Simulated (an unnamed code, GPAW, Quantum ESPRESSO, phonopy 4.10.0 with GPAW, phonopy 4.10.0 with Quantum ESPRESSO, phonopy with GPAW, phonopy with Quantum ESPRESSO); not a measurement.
**Ag3IO (Pm-3m): frozen phonons in the unit cell**

Aim: the zone-centre modes of Ag3IO (Pm-3m) from the forces on displaced atoms, in more than one program.

Method: DFT LDA, scalar-relativistic, plane waves, JTH PAW pseudopotentials (first level), in Quantum ESPRESSO 7.5.

This is a report of a sequence of runs, with most program output left out.

The structure was built from a prototype and need not be the compound's stable phase.

## Step 1: The starting structure

Symmetry: Pm-3m, No. 221, cubic system. The conventional cell has a = 5.202 Å, b = 5.202 Å, c = 5.202 Å, α = 90.00°, β = 90.00°, γ = 90.00°. Nearest to I lie 12 Ag at 3.68 Å. Nearest to O lie 6 Ag at 2.60 Å. Nearest to Ag lie 2 O at 2.60 Å and 8 Ag at 3.68 Å and 4 I at 3.68 Å. Farther neighbours and most contacts between anions are not listed.

Structure file:

```cif
data_structure
_symmetry_space_group_name_H-M 'P 1'
_symmetry_Int_Tables_number 1
_cell_length_a 5.2020
_cell_length_b 5.2020
_cell_length_c 5.2020
_cell_angle_alpha 90.000
_cell_angle_beta 90.000
_cell_angle_gamma 90.000
_cell_volume 140.77
loop_
_atom_site_label
_atom_site_type_symbol
_atom_site_fract_x
_atom_site_fract_y
_atom_site_fract_z
_atom_site_occupancy
I1 I 0.00000 0.00000 0.00000 1
O2 O 0.50000 0.50000 0.50000 1
Ag3 Ag 0.50000 0.50000 0.00000 1
Ag4 Ag 0.50000 0.00000 0.50000 1
Ag5 Ag 0.00000 0.50000 0.50000 1
```

## Step 2: A probe with smearing

A cheap run with smearing and empty bands tells whether the crystal has a gap, which sets the smearing width and the k meshes later on.

This step: DFT LDA, scalar-relativistic, plane waves, PAW; PAW set soft_1 (unnamed code).

input.yaml reads:

```yaml
crystal:
  lattice:
    - [5.202, 0.0, 0.0]
    - [0.0, 5.202, 0.0]
    - [0.0, 0.0, 5.202]
  atoms:
    - { symbol: I, position: [0.0, 0.0, 0.0] }
    - { symbol: O, position: [0.5, 0.5, 0.5] }
    - { symbol: Ag, position: [0.5, 0.5, 0.0] }
    - { symbol: Ag, position: [0.5, 0.0, 0.5] }
    - { symbol: Ag, position: [0.0, 0.5, 0.5] }
kpoints:
  mp_grid: { grid: [4, 4, 4] }
hamiltonian:
  xc: lda
  pseudopotentials: { kind: paw, paw: { folder: soft_1 }, xc_functional: pbe }
scf:
  occupations: { method: gaussian, width: 0.1 }
output:
  forces: true
  stress: true
  eigenvalues: true
```

On the command line:

```
dft run input.yaml --threads 4 --pin off --max-ram 9216MiB --backend cpu --events-out ev --progress --plain --runs-dir out
```

Wall time 1.6 s (4 threads of Arm Neoverse V1, shared host); peak memory 0.48 GiB; 5.3 s of CPU time.

Numbers from this step:

```
pressure          : -12.56 GPa
volume per atom   : 28.15 Å³
gap on the k-mesh : 0 eV
```

No gap opens on this mesh, so smearing is kept; the start stands at -13 GPa.

## Step 3: The level's own cell, Quantum ESPRESSO LDA

A level has its own equilibrium cell, which is sought here; levels that aren't relaxed below take the first one's cell. Plane waves with JTH PAW potentials: the basis doesn't move with the atoms and converges with the cutoff.

This step: DFT LDA, scalar-relativistic, plane waves, JTH PAW pseudopotentials (Quantum ESPRESSO 7.5).

relax.py reads:

```python
import os
import numpy as np
from ase.io import read, write
from ase.calculators.espresso import Espresso, EspressoProfile
from ase.constraints import FixSymmetry
from ase.optimize import BFGS
from ase.filters import FrechetCellFilter

def calculator(label):
    return Espresso(profile=EspressoProfile(command='mpirun -n 4 pw.x -nk 4', pseudo_dir=os.path.abspath('pseudo')), directory=label,
                    pseudopotentials={'I': 'I.upf', 'O': 'O.upf', 'Ag': 'Ag.upf'}, kpts=(8, 8, 8),
                    input_data=dict(ecutwfc=68.0, ecutrho=340.0, occupations='smearing', smearing='fd', degauss=0.00735, conv_thr=1e-10,
                                    mixing_beta=0.7, electron_maxstep=200, tprnfor=True, tstress=True, disk_io='none'))

atoms = read('POSCAR')
atoms.set_constraint(FixSymmetry(atoms, symprec=1e-3))
atoms.calc = calculator('relax')
opt = BFGS(FrechetCellFilter(atoms), trajectory='relax.traj')
if not opt.run(fmax=0.002, steps=80):
    raise RuntimeError('relaxation not converged')
print('cell', atoms.cell.cellpar().round(4), 'volume per atom', round(atoms.get_volume() / len(atoms), 4))
```

POSCAR reads:

```
I  O  Ag
 1.0000000000000000
     5.2020000000000000    0.0000000000000000    0.0000000000000000
     0.0000000000000000    5.2020000000000000    0.0000000000000000
     0.0000000000000000    0.0000000000000000    5.2020000000000000
 I   O   Ag 
   1   1   3
Direct
  0.0000000000000000  0.0000000000000000  0.0000000000000000
  0.5000000000000000  0.5000000000000000  0.5000000000000000
  0.5000000000000000  0.5000000000000000  0.0000000000000000
  0.5000000000000000  0.0000000000000000  0.5000000000000000
  0.0000000000000000  0.5000000000000000  0.5000000000000000
```

On the command line:

```
python relax.py
```

The steps of the relaxation:

| step | energy less that of the first step (eV) | volume (Å³) |
| --- | --- | --- |
| 1 | 0.0000 | 140.77 |
| 2 | -0.2081 | 138.12 |
| 3 | -1.4450 | 122.50 |
| 4 | -2.4578 | 108.65 |
| 5 | -3.0855 | 96.36 |
| 6 | -3.1706 | 87.80 |
| 7 | -3.1901 | 90.38 |
| 8 | -3.1902 | 90.13 |

| cell as run | before | after | change |
| --- | --- | --- | --- |
| a (Å) | 5.202 | 4.484 | -13.8 % |
| b (Å) | 5.202 | 4.484 | -13.8 % |
| c (Å) | 5.202 | 4.484 | -13.8 % |
| volume (Å³/atom) | 28.15 | 18.03 | -36.0 % |

Final coordinates:

```cif
data_structure
_symmetry_space_group_name_H-M 'P 1'
_symmetry_Int_Tables_number 1
_cell_length_a 4.4835
_cell_length_b 4.4835
_cell_length_c 4.4835
_cell_angle_alpha 90.000
_cell_angle_beta 90.000
_cell_angle_gamma 90.000
_cell_volume 90.13
loop_
_atom_site_label
_atom_site_type_symbol
_atom_site_fract_x
_atom_site_fract_y
_atom_site_fract_z
_atom_site_occupancy
I1 I 0.00000 0.00000 0.00000 1
O2 O 0.50000 0.50000 0.50000 1
Ag3 Ag 0.50000 0.50000 0.00000 1
Ag4 Ag 0.50000 0.00000 0.50000 1
Ag5 Ag 0.00000 0.50000 0.50000 1
```

Numbers from this step:

| Quantity | Value |
| --- | --- |
| volume per atom | 18.03 Å³ |

The cutoff is raised for this step, since the stress converges more slowly than the forces and a low one would shrink the cell.

## Step 4: Displaced cells, Quantum ESPRESSO LDA (own cell)

At the zone centre all cells move alike, so single atoms of the unit cell are moved, by 0.01 Å along the few directions that symmetry leaves unlike.

forces.py reads:

```python
import os
import numpy as np
from ase.io import read, write
from ase.calculators.espresso import Espresso, EspressoProfile
from glob import glob

def calculator(label):
    return Espresso(profile=EspressoProfile(command='mpirun -n 4 pw.x -nk 4', pseudo_dir=os.path.abspath('pseudo')), directory=label,
                    pseudopotentials={'I': 'I.upf', 'O': 'O.upf', 'Ag': 'Ag.upf'}, kpts=(8, 8, 8),
                    input_data=dict(ecutwfc=50.0, ecutrho=250.0, occupations='smearing', smearing='fd', degauss=0.00735, conv_thr=1e-10,
                                    mixing_beta=0.7, electron_maxstep=200, tprnfor=True, tstress=False, disk_io='none'))

forces = []
for name in sorted(glob('POSCAR-*')):
    atoms = read(name, format='vasp')
    atoms.calc = calculator(name.replace('POSCAR', 'disp'))
    forces.append(atoms.get_forces())
    print(name, 'energy', round(atoms.get_potential_energy(), 6), 'eV  largest force', round(float(abs(forces[-1]).max()), 5), 'eV/A', flush=True)
np.save('forces.npy', np.array(forces))
```

POSCAR reads:

```
I  O  Ag
 1.0000000000000000
     4.4835206999999979    0.0000000000000000    0.0000000000000000
     0.0000000000000000    4.4835206999999979    0.0000000000000000
     0.0000000000000000    0.0000000000000000    4.4835206999999979
 I   O   Ag 
   1   1   3
Direct
  0.0000000000000000  0.0000000000000000  0.0000000000000000
  0.5000000000000000  0.5000000000000000  0.5000000000000000
  0.5000000000000000  0.5000000000000000  0.0000000000000000
  0.5000000000000000  0.0000000000000000  0.5000000000000000
  0.0000000000000000  0.5000000000000000  0.5000000000000000
```

displace.py reads:

```python
import phonopy
from phonopy.interface.calculator import read_crystal_structure, write_supercells_with_displacements

cell, info = read_crystal_structure('POSCAR', interface_mode='vasp')
ph = phonopy.Phonopy(cell, supercell_matrix=[1, 1, 1], primitive_matrix='P')
ph.generate_displacements(distance=0.01)
write_supercells_with_displacements('vasp', ph.supercell, ph.supercells_with_displacements)
ph.save('phonopy_disp.yaml')
print(len(ph.supercells_with_displacements), 'displaced supercells of', len(ph.supercell), 'atoms')
```

On the command line:

```
python displace.py
python forces.py
```

The largest force components lie between 0.014 and 0.078 eV/Å. The forces are taken at 50 Ry, well under the cutoff of the relaxation, so they carry a larger basis error.

## Step 5: From forces to phonons, Quantum ESPRESSO LDA (own cell)

Forces over shifts give the constants, symmetry fills in the rest, and the drift of the forces is removed so that the acoustic modes vanish at Γ.

phonons.py reads:

```python
import numpy as np
import phonopy

ph = phonopy.load('phonopy_disp.yaml', produce_fc=False, is_nac=False)
f = np.load('forces.npy')
ph.forces = f - f.mean(axis=1, keepdims=True)
ph.produce_force_constants()
ph.symmetrize_force_constants()
ph.run_qpoints([[0, 0, 0]])
print('THz', np.round(ph.qpoints.frequencies[0], 3))
ph.set_irreps([0, 0, 0], degeneracy_tolerance=0.05)
ph.show_irreps()
```

On the command line:

```
python phonons.py
```

Numbers from this step:

* highest optical zone-centre mode (no LO-TO term): 361.3 cm⁻¹
* lowest optical zone-centre mode: -74.71 cm⁻¹

No LO-TO term; unit eigenvectors of the mass-weighted matrix. The modes at Γ (shares of kinetic energy by element, %) (negative means imaginary):

| mode | frequency (cm⁻¹) | symmetry | I % | O % | Ag % |
| --- | --- | --- | --- | --- | --- |
| 1 | -74.7 | T1u | 5 | 15 | 80 |
| 2 | -74.7 | T1u | 5 | 15 | 80 |
| 3 | -74.7 | T1u | 5 | 15 | 80 |
| 4 | -10.2 | T2u | 0 | 0 | 100 |
| 5 | -10.2 | T2u | 0 | 0 | 100 |
| 6 | -10.2 | T2u | 0 | 0 | 100 |
| 7 | 0.0 | T1u | 27 | 3 | 69 |
| 8 | 0.0 | T1u | 27 | 3 | 69 |
| 9 | 0.0 | T1u | 27 | 3 | 69 |
| 10 | 66.4 | T1u | 68 | 0 | 32 |
| 11 | 66.4 | T1u | 68 | 0 | 32 |
| 12 | 66.4 | T1u | 68 | 0 | 32 |
| 13 | 361.3 | T1u | 0 | 81 | 18 |
| 14 | 361.3 | T1u | 0 | 81 | 18 |
| 15 | 361.3 | T1u | 0 | 81 | 18 |

Displacements in mode 2 (-74.7 cm⁻¹), the largest set to 1:
```
I1   0.00  0.02 -0.21
O2  -0.02 -0.08  1.00
Ag3  0.01  0.03  0.76
Ag4  0.01 -0.06 -0.33
Ag5 -0.02  0.03 -0.33
```

Displacements in mode 14 (361.3 cm⁻¹), the largest set to 1:
```
I1   0.00  0.00 -0.02
O2   0.00  0.04  1.00
Ag3  0.00  0.00 -0.18
Ag4  0.00 -0.01  0.03
Ag5  0.00  0.00  0.03
```

The lowest optical mode at Γ is imaginary, 75i cm⁻¹.

## Step 6: Relaxing the cell, GPAW LDA

A level has its own equilibrium cell, which is sought here; levels that aren't relaxed below take the first one's cell. Plane waves don't move with the atoms and converge with the cutoff; the PAW setups add fixed atomic parts.

This step: DFT LDA, scalar-relativistic, plane waves, GPAW PAW setups (GPAW 26.7.0).

relax.py reads:

```python
import os
import numpy as np
from ase.io import read, write
from gpaw import GPAW, PW, FermiDirac
from ase.constraints import FixSymmetry
from ase.optimize import BFGS
from ase.filters import FrechetCellFilter

def calculator(label):
    return GPAW(mode=PW(850), xc='LDA', kpts={'size': (8, 8, 8), 'gamma': True}, occupations=FermiDirac(0.1),
                convergence={'forces': 1e-4, 'density': 1e-7}, maxiter=200, txt=label + '.txt')

atoms = read('POSCAR')
atoms.set_constraint(FixSymmetry(atoms, symprec=1e-3))
atoms.calc = calculator('relax')
opt = BFGS(FrechetCellFilter(atoms), trajectory='relax.traj')
if not opt.run(fmax=0.002, steps=80):
    raise RuntimeError('relaxation not converged')
print('cell', atoms.cell.cellpar().round(4), 'volume per atom', round(atoms.get_volume() / len(atoms), 4))
```

POSCAR is that of step 4.

On the command line:

```
mpirun -n 4 gpaw python relax.py
```

Step by step:

| step | energy less that of the first step (eV) | volume (Å³) |
| --- | --- | --- |
| 1 | 0.0000 | 90.13 |
| 2 | -0.0001 | 90.16 |
| 3 | -0.0003 | 90.44 |

| conventional cell, symmetrised | before | after | change |
| --- | --- | --- | --- |
| a (Å) | 4.484 | 4.489 | +0.1 % |
| b (Å) | 4.484 | 4.489 | +0.1 % |
| c (Å) | 4.484 | 4.489 | +0.1 % |
| volume (Å³/atom) | 18.03 | 18.09 | +0.3 % |

The relaxed structure:

```
CELL_PARAMETERS angstrom
4.48862 0.00000 0.00000
0.00000 4.48862 0.00000
0.00000 0.00000 4.48862
ATOMIC_POSITIONS crystal
I 0.00000 0.00000 0.00000
O 0.50000 0.50000 0.50000
Ag 0.50000 0.50000 0.00000
Ag 0.50000 0.00000 0.50000
Ag 0.00000 0.50000 0.50000
```

Worked out from the results:

```
volume per atom : 18.09 Å³
```

Its volume is 0.3 % above that of the first level. The cutoff is raised for this step, since the stress converges more slowly than the forces and a low one would shrink the cell.

## Step 7: Displaced cells, GPAW LDA (own cell)

forces.py reads:

```python
import os
import numpy as np
from ase.io import read, write
from gpaw import GPAW, PW, FermiDirac
from glob import glob
from ase.parallel import parprint, world

def calculator(label):
    return GPAW(mode=PW(650), xc='LDA', kpts={'size': (8, 8, 8), 'gamma': True}, occupations=FermiDirac(0.1),
                convergence={'forces': 1e-4, 'density': 1e-7}, maxiter=200, txt=label + '.txt')

forces = []
for name in sorted(glob('POSCAR-*')):
    atoms = read(name, format='vasp')
    atoms.calc = calculator(name.replace('POSCAR', 'disp'))
    forces.append(atoms.get_forces())
    parprint(name, 'energy', round(atoms.get_potential_energy(), 6), 'eV  largest force', round(float(abs(forces[-1]).max()), 5), 'eV/A', flush=True)
if world.rank == 0:
    np.save('forces.npy', np.array(forces))
```

POSCAR reads:

```
I  O  Ag
 1.0000000000000000
     4.4886185999999970    0.0000000000000000    0.0000000000000000
     0.0000000000000000    4.4886185999999970    0.0000000000000000
     0.0000000000000000    0.0000000000000000    4.4886185999999970
 I   O   Ag 
   1   1   3
Direct
  0.0000000000000000  0.0000000000000000  0.0000000000000000
  0.5000000000000000  0.5000000000000000  0.5000000000000000
  0.5000000000000000  0.5000000000000000  0.0000000000000000
  0.5000000000000000  0.0000000000000000  0.5000000000000000
  0.0000000000000000  0.5000000000000000  0.5000000000000000
```

displace.py is that of step 4.

On the command line:

```
python displace.py
mpirun -n 4 gpaw python forces.py
```

Worked out from the results:

```
net force left over, by displaced cell : 0, 1.30e-4, 1.00e-5 eV/Å
```

The largest force components lie between 0.014 and 0.075 eV/Å. The forces are taken at 650 eV, well under the cutoff of the relaxation, so they carry a larger basis error.

## Step 8: From forces to phonons, GPAW LDA (own cell)

phonons.py is that of step 5.

On the command line:

```
python phonons.py
```

Worked out from the results:

```
highest optical zone-centre mode (no LO-TO term) : 355.1 cm⁻¹
lowest optical zone-centre mode                  : -75.91 cm⁻¹
```

No LO-TO term; unit eigenvectors of the mass-weighted matrix. Modes at Γ, with each element's share of the kinetic energy (negative means imaginary):

| mode | frequency (cm⁻¹) | symmetry | I % | O % | Ag % |
| --- | --- | --- | --- | --- | --- |
| 1 | -75.9 | T1u | 5 | 15 | 80 |
| 2 | -75.9 | T1u | 5 | 15 | 80 |
| 3 | -75.9 | T1u | 5 | 15 | 80 |
| 4 | -12.9 | T2u | 0 | 0 | 100 |
| 5 | -12.9 | T2u | 0 | 0 | 100 |
| 6 | -12.9 | T2u | 0 | 0 | 100 |
| 7 | 0.0 | T1u | 27 | 3 | 69 |
| 8 | 0.0 | T1u | 27 | 3 | 69 |
| 9 | 0.0 | T1u | 27 | 3 | 69 |
| 10 | 65.4 | T1u | 68 | 0 | 32 |
| 11 | 65.4 | T1u | 68 | 0 | 32 |
| 12 | 65.4 | T1u | 68 | 0 | 32 |
| 13 | 355.1 | T1u | 0 | 81 | 18 |
| 14 | 355.1 | T1u | 0 | 81 | 18 |
| 15 | 355.1 | T1u | 0 | 81 | 18 |

The highest optical mode goes from 361 cm⁻¹ in the first level to 355 cm⁻¹, in a cell 0.3 % larger, which alone would push it that way.

## Step 9: The two compared: Quantum ESPRESSO LDA JTH PAW 50 (own cell) and GPAW LDA 650 (own cell)

Both runs label their modes, so like is set beside like.

Worked out from the results:

- root-mean-square difference: 3.45 cm⁻¹
- largest difference: 6.17 cm⁻¹

Optical modes, paired by symmetry label. Frequencies side by side, by row:

| q (reciprocal lattice) | mode | Quantum ESPRESSO LDA JTH PAW 50 (own cell) (cm⁻¹) | GPAW LDA 650 (own cell) (cm⁻¹) |
| --- | --- | --- | --- |
| 0 0 0 | 1 | -74.71 | -75.91 |
| 0 0 0 | 2 | -74.71 | -75.91 |
| 0 0 0 | 3 | -74.71 | -75.91 |
| 0 0 0 | 4 | -10.21 | -12.91 |
| 0 0 0 | 5 | -10.21 | -12.91 |
| 0 0 0 | 6 | -10.21 | -12.91 |
| 0 0 0 | 10 | 66.36 | 65.41 |
| 0 0 0 | 11 | 66.36 | 65.41 |
| 0 0 0 | 12 | 66.36 | 65.41 |
| 0 0 0 | 13 | 361.3 | 355.1 |
| 0 0 0 | 14 | 361.3 | 355.1 |
| 0 0 0 | 15 | 361.3 | 355.1 |

The largest difference on the solved modes is 6.2 cm⁻¹, 1.7 % of the first level's highest frequency, on a mode that goes from 361 to 355 cm⁻¹.

## Step 10: Displaced cells, GPAW LDA szp(dzp)

Atomic orbitals (szp(dzp)) on a grid make a smaller and less complete basis than plane waves.

This step: DFT LDA, scalar-relativistic, numerical atomic orbitals (szp(dzp)), GPAW PAW setups (GPAW 26.7.0).

Edit forces.py of step 7 so:

```diff
@@ -3,3 +3,3 @@
 from ase.io import read, write
-from gpaw import GPAW, PW, FermiDirac
+from gpaw import GPAW, FermiDirac
 from glob import glob
@@ -8,4 +8,4 @@
 def calculator(label):
-    return GPAW(mode=PW(650), xc='LDA', kpts={'size': (8, 8, 8), 'gamma': True}, occupations=FermiDirac(0.1),
-                convergence={'forces': 1e-4, 'density': 1e-7}, maxiter=200, txt=label + '.txt')
+    return GPAW(mode='lcao', basis='szp(dzp)', h=0.14, xc='LDA', kpts={'size': (8, 8, 8), 'gamma': True},
+                occupations=FermiDirac(0.1), convergence={'density': 1e-7}, maxiter=200, txt=label + '.txt')
```

POSCAR reads:

```
I  O  Ag
 1.0000000000000000
     4.4835206999999979    0.0000000000000000    0.0000000000000000
     0.0000000000000000    4.4835206999999979    0.0000000000000000
     0.0000000000000000    0.0000000000000000    4.4835206999999979
 I   O   Ag 
   1   1   3
Direct
  0.0000000000000000  0.0000000000000000  0.0000000000000000
  0.5000000000000000  0.5000000000000000  0.5000000000000000
  0.5000000000000000  0.5000000000000000  0.0000000000000000
  0.5000000000000000  0.0000000000000000  0.5000000000000000
  0.0000000000000000  0.5000000000000000  0.5000000000000000
```

displace.py is that of step 7.

On the command line:

```
python displace.py
mpirun -n 4 gpaw python forces.py
```

The run was cut off at its time limit.

The time allotted to this level ran out, so this level gives no phonons.

## Step 11: All levels side by side

Results are set side by side.

Optical modes at the zone centre, no LO-TO term. Levels:

| level | volume (Å³/atom) | highest (cm⁻¹) | median (cm⁻¹) | lowest optical (cm⁻¹) | imaginary modes |
| --- | --- | --- | --- | --- | --- |
| Quantum ESPRESSO LDA JTH PAW 50 (own cell) | 18.03 | 361.3 | 28.1 | -74.7 | 6 |
| GPAW LDA 650 (own cell) | 18.09 | 355.1 | 26.2 | -75.9 | 6 |

The highest mode spans 355.1 to 361.3 cm⁻¹ over the rows.

## Step 12: Summary of results

| Quantity | Value |
| --- | --- |
| space group after relaxation | Pm-3m |
| highest and lowest optical mode, Quantum ESPRESSO LDA JTH PAW 50 (own cell) | 361 and -75 cm⁻¹ |
| highest and lowest optical mode, GPAW LDA 650 (own cell) | 355 and -76 cm⁻¹ |
| highest optical zone-centre mode (no LO-TO term) (first level) | 361.3 cm⁻¹ |

What this shows: With Quantum ESPRESSO LDA the optical modes of Ag3IO at the zone centre run from 75i to 361 cm⁻¹, so the structure is a saddle point at this level. Each in its own relaxed cell, GPAW LDA 650 misses Quantum ESPRESSO LDA JTH PAW 50 by 0.95 % of its highest frequency (root mean square). Imaginary modes count as negative numbers here; near zero a small change of the force constants moves a frequency far, so these shares overstate differences in soft modes and another measure could rank the levels otherwise. No phonons were obtained from GPAW LDA szp(dzp). Every level has imaginary modes at the zone centre, so this structure is a saddle point. These are harmonic frequencies at zero temperature: anharmonic shifts and linewidths and thermal expansion are left out. Spin-orbit coupling is left out, which can matter for the heavy elements here. In a metal the frequencies hang on the k mesh and the smearing, most of all near Kohn anomalies. The unnamed code's run uses PAW files made for PBE under another functional. The structure is a hypothetical one, built on a prototype. The electrons are smeared by 0.1 eV in the forces, which acts like an electron temperature; in a metal or semimetal, modes can move by several per cent with it and with the k mesh.

[Host names and launcher messages were left out of these logs when they were recorded.]

[Logs are printed without paths, hosts, clocks, repeated set-up lines and the standing remarks that a program may print on its own settings, such as how far it seeks lower states.]

[Hosts, paths, dates, database ids (printed as entryN), source tags and the programs' standing remarks are cut or masked in the printed files.]
